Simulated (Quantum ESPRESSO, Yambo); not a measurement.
# Quasiparticle gap of ZrS2 (1T monolayer) in Yambo, part 2 of 2

Wanted: ground state, empty states, screening and self-energy for ZrS2 (1T monolayer).

Quantum ESPRESSO 7.5 and Yambo 5.3.0; PBE and many-body steps on it, plane waves. Known limits of the many-body steps: not at the basis limit; no spin-orbit coupling.

So far. Step 3 (Bands along the symmetry lines): The gap is 1.208 eV, −0.022 eV from the run before at this level. Step 4 (Empty states on the mesh, 6×6×1 mesh, 100 bands): On this mesh the gap is 1.208 eV.

## (5) Conversion and set-up

This step: Yambo 5.3.0; conversion and set-up on PBE, plane waves, norm-conserving pseudopotentials.

The states are converted to the many-body program's format and the q mesh is built.

Run with:

```
$ (cd o/x.save; p2y > p2y.log; mv SAVE ../..); yambo > setup.log
```

The program printed:

```text
 Yambo, version 5.3.0

 [02] CORE Variables Setup
 =========================

  [02.01] Unit cells
  ==================

  Cell kind             :  HCP
  Atoms in the cell     :  Zr  S
  number of Zr atoms    :  1
  number of S  atoms    :  2

  List of atomic masses
  Mass of Zr    :  91.22400
  Mass of S     :  32.06000

  List of atomic coordinates    : [cc]
  Zr1       :   0.00000   0.00000  15.11781  order 1
  S1       : -0.22259E-09   4.0249       17.851      order 2
  S2       :   3.48568   2.01246  12.38494  order 3

  Alat factors          :   6.97137   6.03738  30.23562 [a.u.]
  Direct lattice volume :   1272.58    [a.u.]
  Direct lattice vectors:  A[ 1 ]  A[ 2 ]  A[ 3 ]
   A[ 1 ]:   1.0000     -0.62601E-10   0.0000      [iru]
    6.9714     -0.37795E-09   0.0000      [cc]
   A[ 2 ]: -0.500000  1.000000  0.000000  [iru]
  -3.485683  6.037380  0.000000  [cc]
   A[ 3 ]:  0.000000  0.000000  1.000000  [iru]
    0.00000   0.00000  30.23562  [cc]

  Recip. lattice volume :  0.194919 [a.u.]
  Recip. lattice vectors:  B[ 1 ]  B[ 2 ]  B[ 3 ]
   B[ 1 ]:  1.000000  0.500000  0.000000  [iku]
   0.901285  0.520357 -0.000000  [cc]
   B[ 2 ]:  0.62601E-10   1.0000       0.0000      [iku]
   0.56421E-10   1.0407      -0.0000      [cc]
   B[ 3 ]:  0.000000  0.000000  1.000000  [iku]
  -0.000000 -0.000000  0.207807  [cc]

  [02.02] Symmetries
  ==================

  Inversion symmetry    : yes
  Spatial inversion     : yes
  Inversion index       :   7
  K-space Time-reversal : no
  Magnetic symmetries   : no
  Group table correct   : yes
  Symmetries units      :  [cc]

   [S  1]:   1.0000      0.40620E-26   0.0000      0.49509E-16   1.0000       0.0000       0.0000       0.0000       1.0000
   [S  2]:   1.0000     -0.10843E-09   0.0000     -0.62601E-10  -1.0000       0.0000       0.0000       0.0000      -1.0000
   [S  3]: -0.500000  0.866025  0.000000 -0.866025 -0.500000  0.000000  0.000000  0.000000  1.000000
[...]
[S 11]:  0.500000  0.866025  0.000000  0.866025 -0.500000  0.000000  0.000000  0.000000  1.000000
   [S 12]:  0.500000 -0.866025  0.000000 -0.866025 -0.500000  0.000000  0.000000  0.000000  1.000000

  [02.03] Reciprocal space
  ========================

  nG shells         :   3629
  nG charge         :   75831
  nG WFs            :  11819
  nC WFs            :   9571
  G-vecs. in first 80 shells:  [ Number ]
     1    3    5    7    9   11   17   29   41
    53   55   67   69   81   93   95  107  113
   125  137  139  151  163  175  177  189  195
[...]
787   799   801   825   837   849   861   873
  ...
  Shell energy in first 80 shells:  [ mHa ]
[...]
4232.02      4237.26      4325.37      4330.60      4568.11      4733.87      4773.57      4778.80      4848.81
    4858.19      4873.88      4895.48      4960.25      5068.21      5172.68      5219.36      5273.67      5275.41
[...]
K/Q-points units:
  rlu = crystal or reduced units; cc = cartesian coordinates; iku = interal k-units

  K [1]          [rlu]:  0.000000  0.000000  0.000000
         WF components:   9571
  K [2]          [rlu]:  0.27023E-27  0.16667       0.0000
         WF components:   9531
  K [3]          [rlu]:  0.54046E-27  0.33333       0.0000
         WF components:   9500
  K [4]          [rlu]:  0.88828E-26 -0.50000       0.0000
         WF components:   9430
  K [5]          [rlu]:  0.166667  0.166667  0.000000
         WF components:   9513
  K [6]          [rlu]:  0.166667  0.333333  0.000000
         WF components:   9468
  K [7]          [rlu]:  0.333333  0.333333  0.000000
         WF components:   9498

  [02.05] Energies & Occupations
  ==============================

  [X] === General ===
  [X] Electronic Temperature                        :  0.000000  0.000000 [eV K]
  [X] Bosonic    Temperature                        :  0.000000  0.000000 [eV K]
  [X] Finite Temperature mode                       : no
  [X] El. density                                   :  0.12727E+24 [cm-3]
  [X] Fermi Level                                   : -1.616071 [eV]

  [X] === Gaps and Widths ===
  [X] Conduction Band Min                           :  1.207987 [eV]
  [X] Valence Band Max                              :  0.000000 [eV]
  [X] Filled Bands                                  :  12
  [X] Empty Bands                                   :   13  100
  [X] Direct Gap                                    :  1.689272 [eV]
  [X] Direct Gap localized at k                     :  1
  [X] Indirect Gap                                  :  1.207987 [eV]
  [X] Indirect Gap between kpts                     :   1   4
  [X] Last valence band width                       :  1.504585 [eV]
  [X] 1st conduction band width                     :  1.169630 [eV]

  E @ K [1]:  [eV]
  -48.90545 -26.95781 -26.81258 -26.81258 -12.33709 -11.19355  -3.63835  -2.60316
[...]
occ @ K [1]
[...]
E @ K [2]:  [eV]
[...]
occ @ K [2]
[...]
E @ K [3]:  [eV]
[...]
occ @ K [3]
[...]
E @ K [4]:  [eV]
[...]
occ @ K [4]
[...]
E @ K [5]:  [eV]
[...]
occ @ K [5]
[...]
E @ K [6]:  [eV]
[...]
occ @ K [6]
[...]
E @ K [7]:  [eV]
[...]
occ @ K [7]
[...]
2.000000  2.000000  2.000000  2.000000  0.000000  0.000000  0.000000  0.000000
   0.000000  0.000000  0.000000  0.000000  0.000000  0.000000  0.000000  0.000000

 [03] Transferred momenta grid and indexing
 ==========================================

 IBZ Q-points                                      :   7
 BZ  Q-points                                      :   36

 K/Q-points units:
 rlu = crystal or reduced units; cc = cartesian coordinates; iku = interal k-units

 Q [1]          [rlu]:  0.000000  0.000000  0.000000
 Q [2]          [rlu]:  0.95280E-17  0.16667       0.0000
 Q [3]          [rlu]:  0.19056E-16  0.33333       0.0000
 Q [4]          [rlu]: -0.28584E-16 -0.50000       0.0000
 Q [5]          [rlu]:  0.166667  0.166667  0.000000
 Q [6]          [rlu]:  0.166667  0.333333  0.000000
 Q [7]          [rlu]:  0.333333  0.333333  0.000000

  [03.01] X indexes
  =================

   [03.01.01] Sigma indexes
   ========================

 [06] Game Over & Game summary
```

## (6) Screening and self-energy, 6×6×1 mesh, 100 bands, screening to 108.8 eV

Now the one-shot GW correction: screening in the RPA, then the self-energy of the levels asked for.

This step: G0W0 on PBE, plane waves, norm-conserving pseudopotentials.

Input file gw1.in:

```
HF_and_locXC
gw0
dyson
ppa
em1d
rim_cut
rim_w
RandQpts= 3000000
RandGvec= 100 RL
CUTGeo= "slab z"
RandGvecW= 9 RL
EXXRLvcs= 58 Ry
VXCRLvcs= 232 Ry
Chimod= "HARTREE"
% BndsRnXp
 1 | 100 |
%
NGsBlkXp= 8 Ry
% LongDrXp
 1 | 1 | 0 |
%
% GbndRnge
 1 | 100 |
%
DysSolver= "n"
ExtendOut
PPAPntXp= 27.21138 eV
% QPkrange
 1 | 1 | 11 | 14 |
 4 | 4 | 11 | 14 |
%
```

Run with:

```
$ OMP_NUM_THREADS=2 mpirun -n 4 yambo -F gw1.in -J gw1 -C gw1 > gw1.log
```

The program printed:

```text
 Yambo, version 5.3.0

 [02] CORE Variables Setup
 =========================

  [... cell, symmetries and grids as in the set-up ...]

  [02.05] Energies & Occupations
  ==============================

  [X] === General ===
  [X] Electronic Temperature                        :  0.000000  0.000000 [eV K]
  [X] Bosonic    Temperature                        :  0.000000  0.000000 [eV K]
  [X] Finite Temperature mode                       : no
  [X] El. density                                   :  0.12727E+24 [cm-3]
  [X] Fermi Level                                   : -1.616071 [eV]

  [X] === Gaps and Widths ===
  [X] Conduction Band Min                           :  1.207987 [eV]
  [X] Valence Band Max                              :  0.000000 [eV]
  [X] Filled Bands                                  :  12
  [X] Empty Bands                                   :   13  100
  [X] Direct Gap                                    :  1.689272 [eV]
  [X] Direct Gap localized at k                     :  1
  [X] Indirect Gap                                  :  1.207987 [eV]
  [X] Indirect Gap between kpts                     :   1   4
  [X] Last valence band width                       :  1.504585 [eV]
  [X] 1st conduction band width                     :  1.169630 [eV]

 [03] Transferred momenta grid and indexing
 ==========================================

 IBZ Q-points                                      :   7
 BZ  Q-points                                      :   36

 K/Q-points units:
 rlu = crystal or reduced units; cc = cartesian coordinates; iku = interal k-units

 Q [1]          [rlu]:  0.000000  0.000000  0.000000
 Q [2]          [rlu]:  0.95280E-17  0.16667       0.0000
 Q [3]          [rlu]:  0.19056E-16  0.33333       0.0000
 Q [4]          [rlu]: -0.28584E-16 -0.50000       0.0000
 Q [5]          [rlu]:  0.166667  0.166667  0.000000
 Q [6]          [rlu]:  0.166667  0.333333  0.000000
 Q [7]          [rlu]:  0.333333  0.333333  0.000000

 [04] Coloumb potential Random Integration (RIM)
 ===============================================

 Performing RIM of v_slab

  [04.01] RIM initialization
  ==========================

  * Diagonal components only detected *

  8 x (sBL volume)        :  0.043315 [a.u.]
  sBZ random points       :  3000000
  Points outside the sBZ  :  24000829
  RL volume               :  0.194919 [a.u.]
  Integrated volume       :  0.194912 [a.u.]

  [04.02] RIM integrals
  =====================

  Gamma point sphere radius             :  0.040727 [a.u.]
  Points outside the sphere             :  2398884
  [Int_sBZ(q=0) 1/q^2]*(Vol_sBZ)^(-1/3) =:  7.554107
                                 should be <:  7.795600

  Summary of Coulomb integrals for non-metallic bands |Q|[au] RIM/Bare

  Q [1] 0.100000E-4 0.969022 * Q [2] 0.173452 1.029086
  Q [5] 0.300428 1.033038 * Q [3] 0.346905 1.028311
  Q [6] 0.458912 1.018885 * Q [4] 0.520357 1.015272
  Q [7] 0.600856 1.011520
  Non-periodic chartesian directions : none
  Optical renormalization            :  30.23562 [au]
  Polarizability dimension           : length

 [05] Coloumb potential CutOffslab
 =================================

 Cut directionsZ
 Slab Cutoff:Z
 Symmetry test passed : yes

 [06] Dipoles
 ============

  [06.01] Setup: observables and procedures
  =========================================

  [WARNING] [x,Vnl] slows the Dipoles computation. To neglect it rename the ns.kb_pp file

 [07] Dynamic Dielectric Matrix (PPA)
 ====================================

 [WR./gw1//ndb.pp]---------------------------------------------------------------
  Brillouin Zone Q/K grids (IBZ/BZ)                :    7   36    7   36
  RL vectors                                       :  11833 [WF]
  Coulomb cutoff potential                         : slab z
  Electronic Temperature                           :  0.000000 [K]
  Bosonic    Temperature                           :  0.000000 [K]
  PPA    diel. fun.  energies                      : Perdew, Burke & Ernzerhof(X)+Perdew, Burke & Ernzerhof(C)
  wavefunctions                                    : Perdew, Burke & Ernzerhof(X)+Perdew, Burke & Ernzerhof(C)
  Global Gauge                                     : length
  X matrix size                                    :   525
  X band range                                     :    1  100
  X e/h energy range                               : -1.000000 -1.000000 [eV]
  X Time ordering                                  : R
  X Hxc Kernel                                     : HARTREE
  X Drude frequency                                :  0.000000  0.000000
  X poles                                          :  100.0000 [o/o]
  RL vectors in the sum                            :  11833
  [r,Vnl] included                                 : yes
  Field direction                                  :  0.707107E-5  0.707107E-5   0.00000
  BZ energy Double Grid                            : no
  BZ energy DbGd points                            : 0
  BZ Q point size factor                           : -1.000000
  X Optical Averaged directions                    : none

 [08] Local Exchange-Correlation + Non-Local Fock
 ================================================

 [VXC] Plane waves :   75831
 [EXS] Plane waves :   9583

 QP @ state[ 1 ] K range:  1  1
 QP @ state[ 1 ] b range:  11  14
 QP @ state[ 2 ] K range:   4   4
 QP @ state[ 2 ] b range:  11  14

 [xc] Functional : Perdew, Burke & Ernzerhof(X)+Perdew, Burke & Ernzerhof(C)
 [xc] LIBXC used to calculate xc functional
  PP Number of Atomic Species                      :  2
  NLCC RL compoments                               :   75831
  PP Number of Atomic Species                      :  2
  NLCC RL compoments                               :   75831

 [xc] E_xc :  -10.43635 [Ha]
      E_xc :  -20.87270 [Ry]

  Local XC kind (lXC) : Perdew, Burke & Ernzerhof(X)+Perdew, Burke & Ernzerhof(C)
  Non-Local XC kind (nlXC) : Hartree-Fock

  Corrections @ K [1] :  [eV]
 <11|nlXC|11> = -15.89479 -0.86143E-17 <11|lXC|11> = -13.53558  0.000000
 <12|nlXC|12> = -15.89479 -0.20940E-16 <12|lXC|12> = -13.53558  0.000000
 <13|nlXC|13> = -8.591597  0.27637E-17 <13|lXC|13> = -13.98051  0.000000
 <14|nlXC|14> = -8.591585 -0.61383E-18 <14|lXC|14> = -13.98051  0.000000

  Corrections @ K [4] :  [eV]
 <11|nlXC|11> = -15.70093 -0.49630E-17 <11|lXC|11> = -12.61017  0.000000
 <12|nlXC|12> = -16.08758  0.18720E-16 <12|lXC|12> = -13.17224 -0.94408E-16
 <13|nlXC|13> = -8.413615 -0.72554E-18 <13|lXC|13> = -12.97818  0.000000
 <14|nlXC|14> = -8.692662 -0.62807E-18 <14|lXC|14> = -15.30924  0.000000

 [09] Dyson equation: Newton solver
 ==================================

  [09.01] RIM-W interpolation
  ===========================

  [WARNING] RIM-W works only for 2D semiconductors with slab cutoff
  Found compatible q grid: 2D
  q_min[ 1 ]:  0.16667      0.11043E-11   0.0000     [rlu]
   0.166667  0.083333  0.000000 [iku]
  q_min[ 2 ]:  0.95280E-17  0.16667       0.0000     [rlu]
   0.10433E-10  0.16667       0.0000     [iku]
  G-vectors :   9
  G-vectors loaded:   63
  Number of interpolated frequencies:  2

  Evaluating coefficients q = 0
  Evaluating coefficients q = 0

  [09.02] RIM-W integrals
  =======================

  8 x (sBL volume)        :  0.043315 [a.u.]
  sBZ random points       :  3000000
  Points outside the sBZ  :  24000829
  RL volume               :  0.194919 [a.u.]
  Integrated volume       :  0.194912 [a.u.]

  [09.03] RIM integrals
  =====================

  Comparison between head Wc = W - v averages: < Wc > [au] RIM-W/RIM

   < -Wc [Q = 1] > 0.330130E-1 0.415979E-4 * < -Wc [Q = 2] > 0.004774 0.004591
   < -Wc [Q = 3] > 0.861946E-3 0.844917E-3 * < -Wc [Q = 4] > 0.295469E-3 0.292471E-3
   < -Wc [Q = 5] > 0.001253 0.001223 * < -Wc [Q = 6] > 0.414562E-3 0.409769E-3
   < -Wc [Q = 7] > 0.199472E-3 0.198080E-3

  Comparison between head Wc = W - v averages: < Wc > [au] RIM-W/RIM

   < -Wc [G = 1,G`=0] > 0.330130E-1 0.415979E-4 * < -Wc [G = 2,G`=0] >-0.002136 0.000000
   < -Wc [G = 3,G`=0] >-0.002136 0.000000 * < -Wc [G = 4,G`=0] > 0.501533E-4  0.00000
   < -Wc [G = 5,G`=0] > 0.501343E-4  0.00000 * < -Wc [G = 6,G`=0] > 0.115215E-3  0.00000
   < -Wc [G = 7,G`=0] > 0.115249E-3  0.00000 * < -Wc [G = 8,G`=0] >-0.327881E-4  0.00000
   < -Wc [G = 9,G`=0] >-0.327937E-4  0.00000

 [10] G0W0 (W PPA)
 =================

 [  GW  ] Bands range     :    1  100
 [GW/PPA] G damping       :  0.100000 [eV]

 QP @ state[ 1 ] K range:  1  1
 QP @ state[ 1 ] b range:  11  14
 QP @ state[ 2 ] K range:   4   4
 QP @ state[ 2 ] b range:  11  14

  Sc/G bands                                       :    1  100
  Sc/G damping                                     :  0.100000 ev
  Sc bands terminator                              : no
  Sx RL components                                 :   9583

  QP @ state[ 1 ] K range                          :  1  1
  QP @ state[ 1 ] b range                          :  11  14
  QP @ state[ 2 ] K range                          :   4   4
  QP @ state[ 2 ] b range                          :  11  14
  GF energies kind                                 : Perdew, Burke & Ernzerhof(X)+Perdew, Burke & Ernzerhof(C)
  GF WF`s kind                                     : Perdew, Burke & Ernzerhof(X)+Perdew, Burke & Ernzerhof(C)
  Xs energies kind                                 : Perdew, Burke & Ernzerhof(X)+Perdew, Burke & Ernzerhof(C)
  Xs WF`s kind                                     : Perdew, Burke & Ernzerhof(X)+Perdew, Burke & Ernzerhof(C)

 [14] Game Over & Game summary
```

This step gave:

```
G0W0 gap on the points computed              : 2.707 eV
starting gap on the mesh                     : 1.208 eV
k of the valence top                         : 0, 0, 0
k of the conduction bottom                   : 0, -0.5, 0
least direct G0W0 gap on the computed points : 3.399 eV
Z at the valence top                         : 0.7470
Z at the conduction bottom                   : 0.7581
```

The gap on the mesh goes from 1.21 eV to 2.71 eV, a correction of +1.50 eV. The start differs from the 1.23 eV found before because the two sample other k points.

Limits: finite bands, cutoff and mesh; no spin-orbit coupling. v1 is the top filled band, c1 the lowest empty one. Levels before and after the correction, in eV, zero at the valence-band top of each column:

```
           conduction bottom  valence top
Kohn-Sham               1.21         0.00
     G0W0               2.71         0.00
```

```
                   level  energy (eV)
Kohn-Sham        Γ v2-v1        0.000
Kohn-Sham        Γ c1-c2        1.689
Kohn-Sham  (0 -0.5 0) v2       -1.101
Kohn-Sham  (0 -0.5 0) v1       -0.927
Kohn-Sham  (0 -0.5 0) c1        1.208
Kohn-Sham  (0 -0.5 0) c2        3.352
     G0W0        Γ v2-v1        0.000
     G0W0        Γ c1-c2        3.399
     G0W0  (0 -0.5 0) v2       -1.269
     G0W0  (0 -0.5 0) v1       -1.033
     G0W0  (0 -0.5 0) c1        2.707
     G0W0  (0 -0.5 0) c2        5.292
```

## (7) Where the time went

Times are wall times on the hardware named with each run, good to a factor of about two.

```
                          step     time  memory (GiB)
                  ground state    9.6 s          0.78
bands along the symmetry lines    5.5 s          0.72
      empty states on the mesh     11 s           0.8
```

## (8) What came out

| Property | Result |
| --- | --- |
| PBE gap | 1.21 eV, indirect |
| G0W0 gap on the mesh | 2.71 eV |
| GW settings | 6×6×1 mesh, 100 bands, screening to 108.8 eV, Godby-Needs plasmon pole |
| known limits | not at the basis limit; no spin-orbit coupling |

**Reading.** G0W0 moves the gap on the mesh from 1.21 eV to 2.71 eV (+1.50 eV), with Z of 0.75 and 0.76 at the edges. Only 2 of the mesh's irreducible points were corrected, so a valley elsewhere could overtake. The dearest step here is «screening and self-energy». Bands and cutoff are finite, so the gap is not at the basis limit. The miss can reach some tenths of an eV and take either sign; the mesh is an error of its own. In the G0W0 run levels were corrected at 2 k points alone, so a gap called «on the mesh» is the least over those, and an edge elsewhere would be missed. The many-body steps are scalar-relativistic: spin-orbit coupling is not in them.

[Paths, hosts, dates, memory and timing lines, banners, echoed tables and standing remarks are left out of the program output.]

[Logs are printed without paths, hosts, clocks, repeated set-up lines and the standing remarks that a program may print on its own settings, such as how far it seeks lower states.]

[Runs of the session that timed out or met a known fault of the program may be left out.]

[Hosts, paths, dates, database ids (printed as entryN), source tags and the programs' standing remarks are cut or masked in the printed files.]
